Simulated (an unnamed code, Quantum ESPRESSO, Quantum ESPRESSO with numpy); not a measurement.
# Quantum ESPRESSO and the unnamed code on the carriers of NaMgI3 (invented, perovskite type), part 3 of 5

How far can the band-edge numbers of NaMgI3 (invented, perovskite type) be trusted? Compute them twice, with different programs.

Quantum ESPRESSO 7.5 and the unnamed code; DFT PBE, scalar-relativistic, plane waves, GBRV ultrasoft pseudopotentials (the session's first sound run).

So far. Step 2 (Ground state, Quantum ESPRESSO): At this level the gap is 1.18 eV on the k-mesh of the self-consistent run, which can miss the band edges.

## Step 4: Effective masses, Quantum ESPRESSO

Central differences along 13 directions give the curvature at each extremum. Two step lengths are used, which the caption names.

bands.in reads:

```
&control
  verbosity = 'high'
   calculation = 'bands'
   prefix = 'x'
   outdir = './tmp'
   pseudo_dir = './pseudo'
/
&system
  nbnd = 31
   ibrav = 0
   nat = 5
   ntyp = 3
   ecutwfc = 45.0
   ecutrho = 270.0
   occupations = 'fixed'
/
&electrons
  diago_full_acc = .true.
  diago_thr_init = 1.0d-9
   conv_thr = 1.0d-12
   mixing_beta = 0.7
   electron_maxstep = 100
/
ATOMIC_SPECIES
 Na     22.9898  Na.upf
 Mg     24.3050  Mg.upf
 I     126.9045  I.upf
CELL_PARAMETERS angstrom
     5.815176115    0.000000000    0.000000000
     0.000000000    5.815176115    0.000000000
     0.000000000    0.000000000    5.815176115
ATOMIC_POSITIONS crystal
 Na     0.000000000   0.000000000   0.000000000
 Mg     0.500000000   0.500000000   0.500000000
 I      0.500000000   0.500000000   0.000000000
 I      0.500000000   0.000000000   0.500000000
 I      0.000000000   0.500000000   0.500000000
K_POINTS crystal
 159
   0.000000000  0.000000000  0.000000000 1
   0.007404112  0.000000000  0.000000000 1
   0.000000000  0.007404112  0.000000000 1
   0.000000000  0.000000000  0.007404112 1
   0.005235498  0.005235498  0.000000000 1
   0.005235498 -0.005235498  0.000000000 1
   0.005235498  0.000000000  0.005235498 1
   0.005235498  0.000000000 -0.005235498 1
      [... 151 more points cut here ...]
```

Command:

```console
$ OMP_NUM_THREADS=1 mpirun -n 4 pw.x -nk 4 -in bands.in > bands.out
```

Log:

```text
[banner, memory and clock lines left out]
Program PWSCF v.7.5

     Atomic positions and unit cell read from directory:
     ./tmp/x.save/

     Message from routine setup:
     using ibrav=0 with symmetry is DISCOURAGED, use correct ibrav instead

     G-vector sticks info

     bravais-lattice index     =            0
     lattice parameter (alat)  =      10.9891  a.u.
     unit-cell volume          =    1327.0437 (a.u.)^3
     number of atoms/cell      =            5
     number of atomic types    =            3
     number of electrons       =        40.00
     number of Kohn-Sham states=           31
     kinetic-energy cutoff     =      45.0000  Ry
     charge density cutoff     =     270.0000  Ry
     Exchange-correlation= SLA  PW   PBE  PBE
                           (   1   4   3   4   0   0   0)

     celldm(1)=  10.989090  celldm(2)=   0.000000  celldm(3)=   0.000000
     celldm(4)=   0.000000  celldm(5)=   0.000000  celldm(6)=   0.000000

     crystal axes: (cart. coord. in units of alat)
               a(1) = (   1.000000   0.000000   0.000000 )
               a(2) = (   0.000000   1.000000   0.000000 )
               a(3) = (   0.000000   0.000000   1.000000 )

     reciprocal axes: (cart. coord. in units 2 pi/alat)
               b(1) = (  1.000000  0.000000  0.000000 )
               b(2) = (  0.000000  1.000000  0.000000 )
               b(3) = (  0.000000  0.000000  1.000000 )

     PseudoPot. # 1 for Na read from file:
     ./pseudo/Na.upf
     Pseudo is Ultrasoft, Zval =  9.0
     Using radial grid of  819 points,  5 beta functions with:
                l(1) =   0
                l(2) =   0
                l(3) =   1
                l(4) =   1
                l(5) =   2
     Q(r) pseudized with  8 coefficients,  rinner =    1.250   1.250   1.250
                                                       1.250   1.250

     PseudoPot. # 2 for Mg read from file:
     ./pseudo/Mg.upf
     Pseudo is Ultrasoft, Zval = 10.0
     Using radial grid of  821 points,  7 beta functions with:
                l(1) =   0
                l(2) =   0
                l(3) =   0
                l(4) =   1
                l(5) =   1
                l(6) =   2
                l(7) =   2
     Q(r) pseudized with  8 coefficients,  rinner =    1.200   1.200   1.200
                                                       1.200   1.200

     PseudoPot. # 3 for I  read from file:
     ./pseudo/I.upf
     Pseudo is Ultrasoft + core correction, Zval =  7.0
     Using radial grid of  893 points,  6 beta functions with:
                l(1) =   0
                l(2) =   0
                l(3) =   1
                l(4) =   1
                l(5) =   2
                l(6) =   2
     Q(r) pseudized with  8 coefficients,  rinner =    1.500   1.500   1.500
                                                       1.500   1.500

     atomic species   valence    mass     pseudopotential
     Na                9.00    22.98980     Na( 1.00)
     Mg               10.00    24.30500     Mg( 1.00)
     I                 7.00   126.90450     I ( 1.00)

     48 Sym. Ops., with inversion, found

   Cartesian axes

     site n.     atom                  positions (alat units)
         1        Na     tau(   1) = (   0.0000000   0.0000000   0.0000000  )
         2        Mg     tau(   2) = (   0.5000000   0.5000000   0.5000000  )
         3        I      tau(   3) = (   0.5000000   0.5000000   0.0000000  )
         4        I      tau(   4) = (   0.5000000   0.0000000   0.5000000  )
         5        I      tau(   5) = (   0.0000000   0.5000000   0.5000000  )

   Crystallographic axes

     site n.     atom                  positions (cryst. coord.)
         1        Na     tau(   1) = (  0.0000000  0.0000000  0.0000000  )
         2        Mg     tau(   2) = (  0.5000000  0.5000000  0.5000000  )
         3        I      tau(   3) = (  0.5000000  0.5000000  0.0000000  )
         4        I      tau(   4) = (  0.5000000  0.0000000  0.5000000  )
         5        I      tau(   5) = (  0.0000000  0.5000000  0.5000000  )

     number of k points=   159
                       cart. coord. in units 2pi/alat
        k(    1) = (   0.0000000   0.0000000   0.0000000), wk =   0.0125786
        k(    2) = (   0.0074041   0.0000000   0.0000000), wk =   0.0125786
        k(    3) = (   0.0000000   0.0074041   0.0000000), wk =   0.0125786
        k(    4) = (   0.0000000   0.0000000   0.0074041), wk =   0.0125786
        k(    5) = (   0.0052355   0.0052355   0.0000000), wk =   0.0125786
        k(    6) = (   0.0052355  -0.0052355   0.0000000), wk =   0.0125786
        [...]

                       cryst. coord.
        k(    1) = (   0.0000000   0.0000000   0.0000000), wk =   0.0125786
        k(    2) = (   0.0074041   0.0000000   0.0000000), wk =   0.0125786
        k(    3) = (   0.0000000   0.0074041   0.0000000), wk =   0.0125786
        k(    4) = (   0.0000000   0.0000000   0.0074041), wk =   0.0125786
        k(    5) = (   0.0052355   0.0052355   0.0000000), wk =   0.0125786
        k(    6) = (   0.0052355  -0.0052355   0.0000000), wk =   0.0125786
        [...]

     Dense  grid:    99561 G-vectors     FFT dimensions: (  60,  60,  60)

     Smooth grid:    54339 G-vectors     FFT dimensions: (  48,  48,  48)

     Check: negative core charge=   -0.000002

     The potential is recalculated from file :
     ./tmp/x.save/charge-density

     Starting wfcs are   22 randomized atomic wfcs +    9 random wfcs

     Band Structure Calculation
     Davidson diagonalization with overlap

     Computing kpt #:     1  of    40 on this pool

     Computing kpt #:     2  of    40 on this pool

     Computing kpt #:     3  of    40 on this pool

     Computing kpt #:     4  of    40 on this pool

     Computing kpt #:     5  of    40 on this pool

     Computing kpt #:     6  of    40 on this pool

     Computing kpt #:     7  of    40 on this pool

     Computing kpt #:     8  of    40 on this pool

     Computing kpt #:     9  of    40 on this pool

     Computing kpt #:    10  of    40 on this pool
     c_bands:  1 eigenvalues not converged

     Computing kpt #:    11  of    40 on this pool

     Computing kpt #:    12  of    40 on this pool

     Computing kpt #:    13  of    40 on this pool

     Computing kpt #:    14  of    40 on this pool

     Computing kpt #:    15  of    40 on this pool

     Computing kpt #:    16  of    40 on this pool

[...]
Computing kpt #:    33  of    40 on this pool

     Computing kpt #:    34  of    40 on this pool

     Computing kpt #:    35  of    40 on this pool

     Computing kpt #:    36  of    40 on this pool

     Computing kpt #:    37  of    40 on this pool

     Computing kpt #:    38  of    40 on this pool

     Computing kpt #:    39  of    40 on this pool

     Computing kpt #:    40  of    40 on this pool

     ethr =  1.00E-09,  avg # of iterations = 74.5

     End of band structure calculation

          k = 0.0000 0.0000 0.0000 (  6763 PWs)   bands (ev):

   -73.7862 -50.4372 -40.5476 -40.5476 -40.5476 -22.3356 -22.3356 -22.3356
    -9.7858  -8.9661  -8.9661  -0.9235  -0.9235  -0.9235   1.3506   1.3506
     1.3506   1.6530   1.6530   1.6530   3.3684   4.6017   7.5815   7.5815
     7.5815   7.8171   7.8171   9.8875   9.8875   9.8875  11.5245

          k = 0.0074 0.0000 0.0000 (  6763 PWs)   bands (ev):

   -73.7862 -50.4372 -40.5476 -40.5476 -40.5476 -22.3356 -22.3356 -22.3356
    -9.7858  -8.9662  -8.9661  -0.9234  -0.9234  -0.9234   1.3504   1.3504
     1.3504   1.6520   1.6528   1.6528   3.3695   4.6025   7.5817   7.5821
     7.5821   7.8170   7.8177   9.8867   9.8868   9.8868  11.5228

          k = 0.0000 0.0074 0.0000 (  6763 PWs)   bands (ev):

   -73.7862 -50.4372 -40.5476 -40.5476 -40.5476 -22.3356 -22.3356 -22.3356
    -9.7858  -8.9662  -8.9661  -0.9234  -0.9234  -0.9234   1.3504   1.3504
     1.3504   1.6520   1.6528   1.6528   3.3695   4.6025   7.5817   7.5821
     7.5821   7.8170   7.8177   9.8867   9.8868   9.8868  11.5228

          k = 0.0000 0.0000 0.0074 (  6763 PWs)   bands (ev):

   -73.7862 -50.4372 -40.5476 -40.5476 -40.5476 -22.3356 -22.3356 -22.3356
    -9.7858  -8.9662  -8.9661  -0.9234  -0.9234  -0.9234   1.3504   1.3504
     1.3504   1.6520   1.6528   1.6528   3.3695   4.6025   7.5817   7.5821
     7.5821   7.8170   7.8177   9.8867   9.8868   9.8868  11.5228

     [... levels at further points cut ...]
          k = 0.0160-0.0160-0.0160 (  6781 PWs)   bands (ev):

   -73.7862 -50.4372 -40.5476 -40.5476 -40.5476 -22.3356 -22.3356 -22.3356
    -9.7846  -8.9668  -8.9668  -0.9274  -0.9193  -0.9193   1.3468   1.3468
     1.3524   1.6366   1.6519   1.6519   3.3830   4.6125   7.5855   7.5891
     7.5891   7.8215   7.8215   9.8589   9.8876   9.8876  11.5172

     XML data file, pseudopotentials, collected wavefunctions
```

This step gave:

```
gap                             : 1.179 eV
least direct gap at the extrema : 1.716 eV
```

Principal masses from central differences at 0.008 and 0.03 1/Å; none where several bands meet, where no mass tensor could be fitted or where the gap at the point is too small for a parabola; 0.04 and 0.08 1/Å away from Γ, extrapolated to zero step, since the plane-wave count jumps with k. Band extrema:

```tsv
band	point	k1	k2	k3	valleys in the zone	degeneracy	E - E_VBM (eV)	direct gap there (eV)	m1 (m_e)	m2 (m_e)	m3 (m_e)	DOS mass of one valley (m_e)	conductivity mass (m_e)	non-parabolicity (1/eV)
conduction	Γ	0	0	0	1	1	1.179	1.716	0.234	0.234	0.234	0.234	0.234	-
valence	R	0.5	0.5	0.5	1	3	0	2.616	-	-	-	-	-	-
valence	Γ	0	0	0	1	3	-0.5365	1.716	-	-	-	-	-	-
```

Cartesian directions of the cell. Directional masses, by row:

```tsv
band	point	branch from the edge	offset from the edge (eV)	m along 100 (m_e)	m along 010 (m_e)	m along 001 (m_e)	m along 110 (m_e)	m along 101 (m_e)	m along 011 (m_e)	m along 111 (m_e)
conduction	Γ	1	0	0.234	0.234	0.234	0.234	0.234	0.234	0.234
valence	R	1	0	32.1	32.1	32.1	1.74	1.74	1.74	1.32
valence	R	2	0	0.553	0.553	0.553	0.791	0.791	0.791	0.692
valence	R	3	0	0.553	0.553	0.553	0.554	0.554	0.554	0.692
valence	Γ	1	0	1.44	1.44	1.44	7.97	7.97	7.97	3.23
valence	Γ	2	0	1.44	1.44	1.44	1.43	1.43	1.43	3.23
valence	Γ	3	0	0.246	0.246	0.246	0.216	0.216	0.216	0.207
```

The refined gap is 1.179 eV, within a few meV of the value on the ground-state mesh. The valence top is threefold here, which spin–orbit coupling would split.

## Step 5: Transport from the interpolated bands, Quantum ESPRESSO

Boltzmann transport with one relaxation time: doping only moves the chemical potential, and τ drops out of the Seebeck and Hall coefficients.

This step: DFT PBE, scalar-relativistic, plane waves, GBRV ultrasoft pseudopotentials (Quantum ESPRESSO with numpy post-processing).

Numbers from this step:

```
hole density-of-states mass at 300 K     : 4.98 m_e, all valleys
electron density-of-states mass at 300 K : 0.234 m_e, all valleys; rough where light
gap used                                 : 1.179 eV
```

Mean of the diagonal. Table of Seebeck coefficient by n-type doping:

```tsv
n-type doping (cm^-3)	300 K (μV/K)	600 K (μV/K)	900 K (μV/K)
1.0e17	-503	-600	-542
1.0e18	-307	-403	-459
3.0e18	-219	-310	-368
1.0e19	-133	-214	-268
3.0e19	-75.7	-138	-185
1.0e20	-38.8	-76.2	-110
3.0e20	-21.5	-42.7	-63.2
1.0e21	-10.5	-21.6	-
```

Mean of the diagonal. Table of Seebeck coefficient by p-type doping:

```tsv
p-type doping (cm^-3)	300 K (μV/K)	600 K (μV/K)	900 K (μV/K)
1.0e17	871	936	35.3
1.0e18	673	738	742
3.0e18	578	644	679
1.0e19	475	540	579
3.0e19	380	445	484
1.0e20	277	342	381
3.0e20	184	248	287
1.0e21	92.5	149	186
```

The hot, lightly doped rows show conduction by both carriers. Its onset is set by the gap, which a semilocal level does not get right.

Settings: bands on 10×10×10 points, 416 star functions (5 a point), sums on 70×70×70; no shift of the gap.

## Step 6: Deformation potentials, Quantum ESPRESSO

Levels of different cells share no zero. Differences between bands need none; single edges are taken against the potential at the nuclei and a deep semicore band.

This step gave:

```
bulk modulus                            : 19.3 GPa
conduction volume potential             : 0.536 eV, from the deepest semicore band
valence volume potential                : 1.695 eV, from the deepest semicore band
C11                                     : 33.4 GPa
C12                                     : 12.2 GPa
C44                                     : 8.5 GPa
effective acoustic potentials           : 0.54 eV, electrons, as the scattering model takes them: the volume part, with a shear part where a uniaxial potential or b and d were obtained; below cubic symmetry the r.m.s. over the strain directions that were run, each counted once
volume deformation potential of the gap : -1.159 eV, dE_gap/dlnV
pressure coefficient of the gap         : 60 meV/GPa
```

Central differences at +-0.01; hydro per unit volume strain; trig: xy = yz = xz; mean over a degenerate set; potential at the nuclei: smooth potential under a Gaussian of 0.2 Å, mean over atoms; neither reference gives absolute potentials. Deformation, by row:

```tsv
strain	band	point	kx (Å⁻¹)	ky (Å⁻¹)	kz (Å⁻¹)	dE/d(strain), from the electrostatic potential at the nuclei (eV)	the same from the deepest semicore band (eV)	lowest branch less the mean (eV)	highest branch less the mean (eV)
hydro	conduction	Γ	0	0	0	-1.445	0.536	-	-
hydro	valence	R	-0.54	-0.54	-0.54	-0.286	1.695	0	0
zz	conduction	Γ	0	0	0	-1.455	0.526	-	-
zz	valence	R	-0.54	-0.54	-0.54	-0.284	1.698	-0.952	1.904
trig	conduction	Γ	0	0	0	-0.001	-0.001	-	-
trig	valence	R	-0.54	-0.54	-0.54	0	0	-1.026	0.513
```

One per cent more volume, by uniform scaling, moves the gap of 1.18 eV by -12 meV.

(Continued in part 4 of 5.)

[Launcher and loader lines and one remark on files are left out of these logs.]

[Logs are printed without paths, hosts, clocks, repeated set-up lines and the standing remarks that a program may print on its own settings, such as how far it seeks lower states.]

[Hosts, paths, dates, database ids (printed as entryN), source tags and the programs' standing remarks are cut or masked in the printed files.]
